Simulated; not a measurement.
# Simulated STM of 1T-GeBr2, 2 layers, AB, part 3 of 4

What would an STM show on 1T-GeBr2, 2 layers, AB at several biases?

Plane-wave DFT, PBE-D4, built-in PAW (the session's first sound run).

So far, ionisation energy, upper face (eV): step 3 (band densities for the images) 6.43.

### Step 4. Another functional: hamiltonian.xc = "lda"

This step: plane-wave DFT, LDA, built-in PAW; Tersoff-Hamann images, but for the change named below.

The geometry is kept and the functional is LDA; other changes against the main runs: but for the change named below files and no dispersion term, which doesn't act on the electrons.

input.yaml

```yaml
crystal:
  lattice:
    - [4.0003146251, 0.0, 0.0]
    - [-2.0001573126, 3.4643740885, 0.0]
    - [0.0, 0.0, 26.679829295]
  atoms:
    - { symbol: Br, position: [0.6666666667, 0.3333333333, 0.3185927431] }
    - { symbol: Ge, position: [0.0, 0.0, 0.3796114603] }
    - { symbol: Br, position: [0.3333333333, 0.6666666667, 0.4405446396] }
    - { symbol: Br, position: [0.0, 0.0, 0.5594553604] }
    - { symbol: Ge, position: [0.3333333333, 0.6666666667, 0.6203885397] }
    - { symbol: Br, position: [0.6666666667, 0.3333333333, 0.6814072569] }
kpoints:
  mp_grid: { grid: [24, 24, 1] }
hamiltonian:
  xc: lda
scf:
  occupations: { method: fermi_dirac, width: 0.05 }
  convergence: { dr2_threshold: 1.0e-09 }
  n_extra_bands: 13
efield:
  axis: 3
  dipole_correction: true
  ramp_position: 0.97
  ramp_width: 0.06
output:
  band_densities: [{ e_range: [-1.5, 0] }, { e_range: [0, 1.5] }]
  write_potential: true
  write_density: true
  volumetric_format: npy
```

On the command line:

```bash
$ dft run input.yaml --threads 4 --pin off --max-ram 12288MiB --backend cpu --events-out ev --progress --plain --runs-dir out
```

Numbers of over 12 decimals in the logs are rounded to 6 here.

The program printed:

```text
[...]
Crystal: 6 atoms, lattice volume = 369.745 Å³
Basis set: ecut = 420 eV, 7289 PW (Γ)
Bands: 41, of which v1, the nominal top of the filled ones, is band 28 counted from 1 (27 counted from 0)
Symmetry: 6 space group operations
k-points: 61 of 576 (time reversal used)
[...]
SCF iter   1: F=—  HF=-19209.870617 eV  |F-HF|=—  |Δ(HF+E_count)|=         —  Δρ=2.76e-3  dr2=4.24e-2  ethr=1.77e-3  p=0.000 e·Å  D=1.76e-14 V/Å  ΔV_dip=-0.00 eV  dr2_dipole=9.20e-9  V_vac-E_F(+/−)=5.83/5.83 eV  ⟨swp⟩=9.0  Hψ=13206  notcnv=0  defer=28
[...]
SCF iter  11: F=-19209.863082 eV  HF=-19209.863082 eV  |F-HF|=1.06e-10  |Δ(HF+E_count)|=  6.51e-10  Δρ=1.17e-7  dr2=2.24e-10  ethr=1.79e-12  p=-0.000 e·Å  D=-5.77e-8 V/Å  ΔV_dip=0.00 eV  dr2_dipole=3.08e-14  V_vac-E_F(+/−)=5.51/5.51 eV  ⟨swp⟩=11.0  Hψ=9207  notcnv=0
SCF 1 converged in 11 iterations: F = -19209.863082 eV  dr2 = 2.24e-10
[...]
SCF converged after 11 iterations
Free energy (F): -19209.863082 eV
[...]
Internal energy: -19209.863082 eV  (E = F + TS)
E sigma→0 (E₀):  -19209.863082 eV
Fermi energy:    -0.787842 eV
Dipole field:    D = 0.000000 V/Å  (p = 0.000000 e·Å, saw-weighted, corrected)
Work function:   Φ+ = 5.5097 eV   Φ− = 5.5096 eV
[...]
--- Band table (eV; the first three rows and the last of 61) ---
  k-point 0: bands = [... 24 lower, -3.1756, -3.1756, -2.7623, -2.1637, 0.1885, 0.3242, 1.4941, 1.4941, ... 9 higher]
  k-point 1: bands = [... 24 lower, -3.2051, -3.1491, -2.6228, -2.1241, 0.2674, 0.3933, 1.4580, 1.4981, ... 9 higher]
  k-point 2: bands = [... 24 lower, -3.1778, -3.1136, -2.3886, -2.0447, 0.4678, 0.5717, 1.3834, 1.4885, ... 9 higher]
  k-point 60: bands = [... 24 lower, -3.6419, -3.5295, -2.1344, -2.1344, 1.8198, 1.9911, 1.9911, 2.1961, ... 9 higher]
--- Band densities, each state counted as filled ---
  window                                       electrons  max residual (eV)  cut levels
  e_range: [-1.5, 0]                            2.579861             2.7e-6           0
  e_range: [0, 1.5]                             0.194444             1.7e-4           0
```

Run time: 22 s. Hardware: 4 threads of Arm Neoverse V2, shared host; peak memory 1.3 GiB; 87 s of CPU time.

Numbers from this step:

* gap on the k-mesh: 2.149 eV
* dipole along the normal: 2.37e-7 e·Å
* decay constant at -1.5 V: 1.430 Å⁻¹
* decay constant at +1.5 V: 1.024 Å⁻¹
* ionisation energy, upper face: 6.683 eV
* electron affinity, upper face: 4.533 eV

Tip height over the top atom over a1 and a2. Constant current at the density 1.974e-05 e/Å^3, sample bias -1.5 V.

Ten even steps from '0' (2.63 Å) to '9' (3.23 Å):
```
001123345556666655543321100
011223344555555554433221100
112223344445554444332221111
222233334444444433332222222
333333333333333333333333333
433333333333333333333444444
444433332222233334444555555
554443322222233444555566655
655443322222334455666666666
655443322223344556677777776
665543322233455667778888777
665543322334556677888888877
765543333345567788889988887
765443333445677888999998887
665443334456678899999999887
655433334556788999999999887
654433344567788999999998877
654333345667889999999998876
543333345677889999999988776
433223345678899999999988765
432223455678899999999887655
322223456678889999988876654
211123456678888998888766543
111123456677888888877665432
000123455677788887776554321
000123455667777777665543210
000123445666677666654432100
```
Columns: a1 from 0 to 0.963; rows upwards: a2 from 0 to 0.963.

Tip height over the top atom over a1 and a2. Constant current at the density 6.181e-06 e/Å^3, sample bias +1.5 V.

Ten even steps from '_' (2.93 Å) to '@' (3.05 Å):
```
====++++++++++**************************++++++++++====
==++++++++********################********++++++++====
++++++++******######%%%%%%%%%%######******++++++++====
++++++****######%%%%%%%%%%%%%%%%######****++++++++++++
++++****####%%%%%%@@@@@@@@@@%%%%%%####****++++++++++++
++++****##%%%%%%@@@@@@@@@@@@%%%%%%##****++++++++==++++
++****####%%%%@@@@@@@@@@@@@@%%%%####****++++========++
++****##%%%%@@@@@@@@@@@@@@@@%%%%##****++++==========++
++**####%%@@@@@@@@@@@@@@@@@@%%####**++++============++
++**##%%%%@@@@@@@@@@@@@@@@%%%%##**++++====------====++
++**##%%%%@@@@@@@@@@@@@@%%%%##**++++==------------==++
++**##%%%%@@@@@@@@@@@@%%%%##**++++==----::::::----==++
****##%%%%@@@@@@@@@@%%%%##****++==--::::::::::::--==++
****##%%%%%%%%%%%%%%%%##****++==--::::......::::--==++
++**####%%%%%%%%%%####**++++==--::....____....::--==++
++**######%%%%######**++++==--::....______....::--==++
++****##########****++++==--::....________....::--==++
++******####******++++==--::::..__________..::::--==++
++**************++++==----::..____________..::----==++
++++********++++++====--::::..__________..::::--====++
++++++++++++++++====----::::............::::----====++
++++++++++++++======----::::::......::::::----======++
++++++++++++++======------::::::::::::------======++++
++++++++++++==========------------------==========++++
========++++++================================++++++==
========++++++++++++++++++++++++++++++++++++++++++====
======++++++++++++++++++++****++++++++++++++++++++====
```
Columns: a1 from 0 to 0.963; rows upwards: a2 from 0 to 0.963.

The gap is 2.15 eV, with the valence edge 6.68 eV and the conduction edge 4.53 eV under the upper vacuum level.

### Step 5. Another functional: hamiltonian.xc = "r2scan"

This step: plane-wave DFT, r2SCAN, built-in PAW; Tersoff-Hamann images, but for the change named below.

The geometry is kept and the functional is r2SCAN; other changes against the main runs: but for the change named below files, cutoff 420 → 500 and no dispersion term, which doesn't act on the electrons.

input.yaml, as its differences from that of step 4:

```diff
@@ -15,3 +15,3 @@
 hamiltonian:
-  xc: lda
+  xc: r2scan
 scf:
```

The program printed:

```text
[...]
Crystal: 6 atoms, lattice volume = 369.745 Å³
Basis set: ecut = 500 eV, 9463 PW (Γ), exchange–correlation on 120×120×800 points (64 copies of the dense FFT grid, shifted against one another)
Bands: 41, of which v1, the nominal top of the filled ones, is band 28 counted from 1 (27 counted from 0)
Symmetry: 6 space group operations
k-points: 61 of 576 (time reversal used)
[...]
SCF iter   1: F=—  HF=-19780.501929 eV  |F-HF|=—  |Δ(HF+E_count)|=         —  Δρ=2.62e-3  dr2=5.36e-2  dr2_τ=8.49e-3  ethr=1.77e-3  p=0.000 e·Å  D=1.49e-14 V/Å  ΔV_dip=-0.00 eV  dr2_dipole=9.20e-10  V_vac-E_F(+/−)=5.54/5.54 eV  ⟨swp⟩=8.3  Hψ=12945  notcnv=0  defer=29
[...]
SCF iter  12: F=-19780.517588 eV  HF=-19780.517588 eV  |F-HF|=8.08e-10  |Δ(HF+E_count)|=  3.02e-10  Δρ=1.47e-7  dr2=7.49e-10  dr2_τ=6.28e-12  ethr=1.00e-12  p=-0.000 e·Å  D=-1.01e-6 V/Å  ΔV_dip=0.00 eV  dr2_dipole=5.49e-11  V_vac-E_F(+/−)=5.27/5.27 eV  ⟨swp⟩=4.3  Hψ=7101  notcnv=0
SCF 1 converged in 12 iterations: F = -19780.517588 eV  dr2 = 7.49e-10
[...]
SCF converged after 12 iterations
an eigenvalue changed by more than its tolerance at an iteration that met the thresholds in force, so the SCF went on 2 times, its first undamped step at iteration 11: the last check found none over its tolerance
Free energy (F): -19780.517588 eV
[...]
Internal energy: -19780.517588 eV  (E = F + TS)
E sigma→0 (E₀):  -19780.517588 eV
Fermi energy:    -0.520183 eV
Dipole field:    D = 0.000006 V/Å  (p = 0.000013 e·Å, saw-weighted, corrected)
Work function:   Φ+ = 5.2666 eV   Φ− = 5.2668 eV
[...]
--- Band table (eV; the first three rows and the last of 61) ---
  k-point 0: bands = [... 24 lower, -3.3459, -3.3459, -2.6687, -2.1008, 0.6982, 0.8095, 1.7956, 1.7956, ... 9 higher]
  k-point 1: bands = [... 24 lower, -3.3753, -3.3205, -2.5571, -2.0673, 0.7699, 0.8734, 1.7700, 1.8060, ... 9 higher]
  k-point 2: bands = [... 24 lower, -3.3484, -3.2856, -2.3445, -1.9984, 0.9529, 1.0392, 1.7224, 1.8156, ... 9 higher]
  k-point 60: bands = [... 24 lower, -3.7901, -3.6949, -2.0993, -2.0993, 2.2215, 2.4034, 2.4034, 2.5981, ... 9 higher]
--- Band densities, each state counted as filled ---
  window                                       electrons  max residual (eV)  cut levels
  e_range: [-1.5, 0]                            0.854167             1.1e-6           0
  e_range: [0, 1.5]                             0.090278             8.7e-6           0
```

Elapsed: 67 s, on 4 threads; peak memory 2.1 GiB; 4.4 min of CPU time.

Numbers from this step:

| Quantity | Value |
| --- | --- |
| gap on the k-mesh | 2.632 eV |
| dipole along the normal | 1.29e-5 e·Å |
| decay constant at -1.5 V | 1.392 Å⁻¹ |
| decay constant at +1.5 V | 0.9926 Å⁻¹ |
| ionisation energy, upper face | 6.680 eV |
| electron affinity, upper face | 4.048 eV |

Tip height over the top atom over a1 and a2. Constant current at the density 7.527e-06 e/Å^3, sample bias -1.5 V.

Ten even steps from '_' (2.57 Å) to '@' (3.27 Å), each cell a mean:
```
______..::::--====++++++++********++++++====----::::..______
........::::----========++++++++++======----::::::......____
::::::::::::::--------==========----------::::::::::::::....
----::::::::::::::::------------::::::::::::::--------------
==--------::::::::::::::::::::::::::::--------==============
======------::::..............::::------======++++++++++++++
++++====----::::............::::----==++++++****************
**++++==----::............::----==++++******############****
****++====--::........::::--====++****########%%%%%%########
****++====--::::....::::--==++++**######%%%%%%%%%%%%%%%%####
****++====--::::::::----==++****####%%%%%%@@@@@@@@%%%%%%%%##
****++==----::::::--====++**####%%%%%%@@@@@@@@@@@@@@%%%%%%##
**++++==--::::::----==++**####%%%%@@@@@@@@@@@@@@@@@@%%%%####
**++==----::::----==++****##%%%%@@@@@@@@@@@@@@@@@@@@%%%%####
++====--::::::--==++****##%%%%@@@@@@@@@@@@@@@@@@@@%%%%####**
++==--::::::----==++**####%%%%@@@@@@@@@@@@@@@@@@@@%%%%##****
==--::::::::--==++****##%%%%%%@@@@@@@@@@@@@@@@%%%%%%##****++
--::::..::::--==++****##%%%%%%@@@@@@@@@@@@@@%%%%####**++++==
::......::::--==++****####%%%%%%%%@@@@%%%%%%%%####**++====--
..____..::::--==++****######%%%%%%%%%%%%######****++==--::..
______..::::--==++++****##################****++====--::..__
______..::::--==++++********########******++++==----::..____
```
Columns: a1 from 0 to 0.967; rows upwards: a2 from 0 to 0.967.

Tip height over the top atom over a1 and a2. Constant current at the density 2.329e-06 e/Å^3, sample bias +1.5 V.

Ten even steps from '0' (2.86 Å) to '9' (3.08 Å), each cell a mean:
```
666666666777777777776666666666
666677777777777777777777666666
666777778888888888877777666666
667777888899999988887776666666
667778889999999998887766666666
667788899999999988877666555556
667788999999999988776655555555
667888999999999887765554444455
667889999999998876654443334445
667889999999887765543332233445
667888999998877654432222223345
667888888887765543221111122345
667788888877655432110000122345
667788887766544321000000123445
667777777665443210000001123455
667777776654432210000011233455
667777666554332111001112334556
666666665544332211112223345556
666666665544433222223334455566
666666665554444333344445556666
666666666555555445555555666666
666666666666655555666666666666
```
Columns: a1 from 0 to 0.967; rows upwards: a2 from 0 to 0.967.

The gap is 2.63 eV, with the valence edge 6.68 eV and the conduction edge 4.05 eV under the upper vacuum level.

### Step 6. Another functional: hamiltonian.xc = "hse06"

This step: plane-wave DFT, HSE06, built-in PAW; Tersoff-Hamann images, but for the change named below.

The geometry is kept and the functional is HSE06; other changes against the main runs: but for the change named below files, k-mesh 24×24×1 → 10×10×1 and no dispersion term, which doesn't act on the electrons.

input.yaml, as its differences from that of step 5:

```diff
@@ -13,5 +13,5 @@
 kpoints:
-  mp_grid: { grid: [24, 24, 1] }
+  mp_grid: { grid: [10, 10, 1] }
 hamiltonian:
-  xc: r2scan
+  xc: hse06
 scf:
```

The program printed:

```text
[...]
Crystal: 6 atoms, lattice volume = 369.745 Å³
Basis set: ecut = 420 eV, 7289 PW (Γ)
Bands: 41, of which v1, the nominal top of the filled ones, is band 28 counted from 1 (27 counted from 0)
Symmetry: 6 space group operations
k-points: 14 of 100 (time reversal used)
[...]
k-point 13: bands = [... 24 lower, -4.2067, -4.0783, -2.4959, -2.3817, 2.4293, 2.6301, 2.7179, 2.8612, ... 9 higher]
--- Band densities, each state counted as filled ---
  window                                       electrons  max residual (eV)  cut levels
  e_range: [-1.5, 0]                            0.000000                  -           0
  e_range: [0, 1.5]                             0.020000             1.1e-4           0
[key lines of the parts left out:]
Free energy (F): -19734.892998 eV
Fermi energy:    -0.621870 eV
Dipole field:    D = 0.000001 V/Å  (p = 0.000002 e·Å, saw-weighted, corrected)
Work function:   Φ+ = 5.4033 eV   Φ− = 5.4033 eV
```

Wall time 2.6 min (4 threads); peak memory 9.7 GiB.

The gap is 3.11 eV, with the valence edge 7.04 eV and the conduction edge 3.93 eV under the upper vacuum level.

(Continued in part 4 of 4.)

[Logs are printed without paths, hosts, clocks, repeated set-up lines and the standing remarks that a program may print on its own settings, such as how far it seeks lower states.]

[Hosts, paths, dates, database ids (printed as entryN), source tags and the programs' standing remarks are cut or masked in the printed files.]
